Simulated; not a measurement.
# I(V) of Hf(0001) / 6.0 Å vacuum / Zr(0001), part 2 of 2

Wanted: I(V), the biased transmission and the potential profile of Hf(0001) / 6.0 Å vacuum / Zr(0001).

unnamed code; plane-wave DFT, PBEsol, PAW files; density and current solved under bias between two reservoirs (Landauer), atoms on ideal sites; PAW set soft_1.

So far: The structure; Current against voltage.

## Step 2: Current against voltage (continued)

ELF in the ca plane at fractional y = 0.333, with atoms of Hf and Zr within 0.2 Å of it. It is the smooth field of the valence electrons, not physical close to the nuclei.

Values, 5 rows by 16 columns, each cell a mean:
```
0.50 0.31 0.31 0.38 0.39 0.55 0.13 0.10 0.07 0.10 0.47 0.59 0.31 0.31 0.34 0.33
0.75 0.41 0.66 0.54 0.61 0.79 0.14 0.08 0.05 0.06 0.62 0.56 0.41 0.64 0.58 0.50
0.50 0.31 0.33 0.38 0.40 0.55 0.13 0.10 0.07 0.10 0.48 0.59 0.31 0.33 0.35 0.33
0.26 0.27 0.26 0.23 0.30 0.24 0.34 0.16 0.09 0.30 0.25 0.25 0.28 0.31 0.23 0.29
0.25 0.27 0.25 0.23 0.30 0.23 0.35 0.16 0.09 0.30 0.24 0.24 0.28 0.30 0.22 0.30
```
Columns run along c (16.0 Å, from fractional 0.37 to 0.61 of the cell), rows up along a (3.2 Å). Atoms in or near the plane, at fractional coordinates: Hf at (0.45, 0.67), Zr at (0.54, 0.67).

Valence density in the ca plane at fractional y = 0.333, with atoms of Hf and Zr within 0.2 Å of it. It is the smooth field of the valence electrons, not physical close to the nuclei.

Ten steps, logarithmic in the rise over the least value, from '0' (0 e/Å³) to '9' (45 e/Å³), each cell a mean:
```
32100000000123321000000000001233100000000001
86210000000157852000000000002444310000000013
97310000000269972000000000003444310000000024
75200000000147752000000000002444310000000013
32100011000012320000000000001222100001100001
10000111100001100000000000000010000011110000
00000122100000000000000000000000000012210000
10000111100001100000000000000011000011110000
```
Columns run along c (16.0 Å, from fractional 0.37 to 0.61 of the cell), rows up along a (3.2 Å). Atoms in or near the plane, at fractional coordinates: Hf at (0.45, 0.67), Zr at (0.54, 0.67).

The biased cycles converged, and the potential of a lead differs from one period to the next by at most 107 meV, more than the few hundredths of an eV wanted.

By hand: at 1 V the transmission averages 0.0742 per spin between −V/2 and V/2, so I ≈ G0 T V = 7.748×10⁻⁵ S × 0.0742 × 1 V = 5.7e-6 A, against 5.6e-6 A from the program's sum.

## Step 3: Slope of the curve

This step: plane-wave DFT, PBEsol, PAW files; density and current solved under bias between two reservoirs (Landauer), differences of the sweep; PAW set soft_1.

dI/dV by differences against bias:

```tsv
bias (V)	dI/dV by differences (G0 a cell)
-0.750	0.0698
-0.250	0.0261
0.250	0.0675
0.750	0.0772
```

Rectification, by row:

```tsv
|V| (V)	I(+V) / |I(-V)|
0.5	2.591
1	1.51
```

## Step 4: The same junction, with changed settings

A repeat with a deliberate mistake in the input, to see how the program answers it.

This step: plane-wave DFT, PBEsol, PAW files; density and current solved under bias between two reservoirs (Landauer), atoms on ideal sites; changed: output.current_voltage.n_extra_bands = 1.

input.yaml reads:

```yaml
crystal:
  lattice:
    - [3.1967, 0.0, 0.0]
    - [-1.59835, 2.7684234083, 0.0]
    - [0.0, 0.0, 66.4359524169]
  atoms:
    - { symbol: Hf, position: [0.3333333333, 0.6666666667, 0.1053646368] }
    - { symbol: Hf, position: [0.6666666667, 0.3333333333, 0.1434298697] }
    - { symbol: Hf, position: [0.3333333333, 0.6666666667, 0.1814951026] }
    - { symbol: Hf, position: [0.6666666667, 0.3333333333, 0.2195603355] }
    - { symbol: Hf, position: [0.3333333333, 0.6666666667, 0.2576255683] }
    - { symbol: Hf, position: [0.6666666667, 0.3333333333, 0.2956908012] }
    - { symbol: Hf, position: [0.3333333333, 0.6666666667, 0.3337560341] }
    - { symbol: Hf, position: [0.6666666667, 0.3333333333, 0.371821267] }
    - { symbol: Hf, position: [0.3333333333, 0.6666666667, 0.4098864998] }
    - { symbol: Hf, position: [0.6666666667, 0.3333333333, 0.4479517327] }
    - { symbol: Zr, position: [0.6666666667, 0.3333333333, 0.5382642786] }
    - { symbol: Zr, position: [0.3333333333, 0.6666666667, 0.5778610658] }
    - { symbol: Zr, position: [0.6666666667, 0.3333333333, 0.6174578529] }
    - { symbol: Zr, position: [0.3333333333, 0.6666666667, 0.6570546401] }
    - { symbol: Zr, position: [0.6666666667, 0.3333333333, 0.6966514273] }
    - { symbol: Zr, position: [0.3333333333, 0.6666666667, 0.7362482145] }
    - { symbol: Zr, position: [0.6666666667, 0.3333333333, 0.7758450016] }
    - { symbol: Zr, position: [0.3333333333, 0.6666666667, 0.8154417888] }
    - { symbol: Zr, position: [0.6666666667, 0.3333333333, 0.855038576] }
    - { symbol: Zr, position: [0.3333333333, 0.6666666667, 0.8946353632] }
kpoints:
  mp_grid: { grid: [7, 7, 1] }
hamiltonian:
  xc: pbesol
  pseudopotentials: { kind: paw, paw: { folder: soft_1 }, xc_functional: pbe }
scf:
  occupations: { method: fermi_dirac, width: 0.1 }
  max_iter: 80
output:
  current_voltage:
    leads: [[4, 6], [14, 16]]
    bias: [0.5, -0.5, 1.0, -1.0]
    kmesh: [16, 16]
    de: 0.036
    electrode_ends: [9, 10]
    n_extra_bands: 1
  write_potential: true
  write_density: true
  volumetric_format: npy
```

The run is started by

```bash
dft run input.yaml --threads 4 --pin off --max-ram 15360MiB --backend cpu --events-out ev --progress --plain --runs-dir out
```

Numbers of over 12 decimals in the logs are rounded to 6 here.

What it wrote:

```text
Error: invalid value for `output.current_voltage.n_extra_bands`: gives 191 bands, and more than the SCF's 228 are needed: raise it to 39 or more
```

It took 0.17 s on 4 threads of Arm Neoverse V1, shared host; peak memory 0.078 GiB.

The input was rejected at the start.

The program's message: “Error: invalid value for `output.current_voltage.n_extra_bands`: gives 191 bands, and more than the SCF's 228 are needed: raise it to 39 or more”

The change that led to it: output.current_voltage.n_extra_bands = 1.

## Step 5: Results

| Quantity | Value |
| --- | --- |
| conductance at 0 V | 7.5e13 S/m² |
| current density at -1 V | -4.20e13 A/m² |
| current density at -0.5 V | -1.14e13 A/m² |
| current density at 0.5 V | 2.96e13 A/m² |
| current density at 1 V | 6.33e13 A/m² |
| voltage drop at 1 V | 0.901 V |

In words: The junction passes 6.3e13 A/m² at 1 V and has a conductance of 7.5e13 S/m² at 0 V. With 0.086 G0 per surface cell the junction lies between tunnelling and contact. 90.1 % of the bias falls between the cuts in the two leads at 1 V, the rest at the reservoirs. From 0.5 to 1 V in size, I/V changes by a factor of 1.1 on the positive branch (near linear) and 1.8 on the negative one (superlinear). The conductance at 0 V is 1.3 times I/V at 0.5 V: the 0 V transmission averaged over the window of ±0.25 eV, 0.071, gives about that, though the curve under bias need not be the same point by point. At ±1 V the current is 1.5 times larger when the lower lead has the higher Fermi level, and the half mesh gives the same sense (1.6). The leads' potential fails to repeat by up to 107 meV, more than the few hundredths of an eV wanted. On every other k-point the current differs by up to 15 % (at 0.5 V), so the mesh isn't converged. Spin-orbit coupling is left out, which matters for Hf. Zr(0001) is compressed by 1.1 % in plane to fit Hf(0001), at its own atomic volume.

[Logs are printed without paths, hosts, clocks, repeated set-up lines and the standing remarks that a program may print on its own settings, such as how far it seeks lower states.]

[Hosts, paths, dates, database ids (printed as entryN), source tags and the programs' standing remarks are cut or masked in the printed files.]
